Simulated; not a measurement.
## TeWSe monolayer, Janus: optical mode 2 E to A' single part against strain, fitted and tested on a withheld row

System: TeWSe monolayer, Janus, 1 W, 1 Se and 1 Te in the cell. From the study “TeWSe monolayer, Janus under uniaxial strain along a, the zigzag direction, with the width clamped”.

Method: DFT PBEsol, scalar-relativistic, plane waves, PAW; PAW set soft_1. Settings shared by all rows: cutoff 420 eV, 9×9×1 k-mesh. The width is clamped, so the contraction across the strain that a free sheet shows is left out. These are harmonic frequencies at zero temperature: anharmonic shifts, linewidths and thermal expansion are left out. Spin-orbit coupling is left out, which can matter for the heavy elements here. The starting cell was built on a prototype and not taken from a measurement. The PAW files were made for PBE; the program adapts parts of them to the functional of the run, but their partial waves stay those of PBE, an approximation that was not tested in this session. Only the zone centre was solved, so an instability at another wavevector cannot show here.

Optical modes are counted from below at rest and tracked from member to member by their patterns, and modes that stay within 0.3 cm⁻¹ of each other stand once; the cell is clamped and the atoms are relaxed.

Computed values, one withheld:

| strain (%) | optical mode 2 E to A' single part (cm⁻¹) |
| --- | --- |
| -3 | 139.30 |
| -2 | 139.60 |
| -1 | 139.83 |
| 0 | 139.98 |
| 1 | 140.04 |
| 2 | ? |
| 3 | 139.93 |
| 4 | 139.75 |
| 5 | 139.48 |

Q: Choose a law, fit it, and give the withheld optical mode 2 E to A' single part (strain = 2 %).

**Law.** A mode that keeps its pattern shifts smoothly with strain, linearly at first; a cubic holds the slope and its change. In symbols, ω = c0 + c1 x + c2 x² + c3 x³, x in %, with optical mode 2 E to A' single part in cm⁻¹.

**Fit.** Least squares on 8 rows gives c0 = 139.976, c1 = 0.10728, c2 = -0.040166 and c3 = -2.2350e-4.

| strain (%) | computed | fit | computed − fit |
| --- | --- | --- | --- |
| -3 | 139.30 | 139.299 | 0.001 |
| -2 | 139.60 | 139.603 | -0.003 |
| -1 | 139.83 | 139.829 | 0.001 |
| 0 | 139.98 | 139.976 | 0.004 |
| 1 | 140.04 | 140.043 | -0.003 |
| 3 | 139.93 | 139.930 | 0.000 |
| 4 | 139.75 | 139.748 | 0.002 |
| 5 | 139.48 | 139.480 | 0.000 |

At zero strain the mode shifts by 0.107 cm⁻¹, or 0.0766 %, for each percent of strain.

**Prediction.** At strain = 2 % the law predicts 140.028 cm⁻¹. The computed value is 140.03 cm⁻¹, within one unit of its last digit of the prediction. The row lies between fitted rows, so this is an interpolation. The miss is of the size of the rounding of the printed values.

Measured cost of this study's runs, whether or not they are used above (PBEsol, TeWSe, 3 atoms, k-mesh 9×9×1, cutoff 420 eV), all on 4 threads of Arm Neoverse V1, shared host:

| run | runs | wall time |
| --- | --- | --- |
| cell relaxation | 3 | 8.3 to 25 s each |
| DFPT phonons | 9 | 46 to 76 s each |
| relaxation of atoms | 8 | 28 to 36 s each |

[Hosts, paths, dates, database ids (printed as entryN), source tags and the programs' standing remarks are cut or masked in the printed files.]
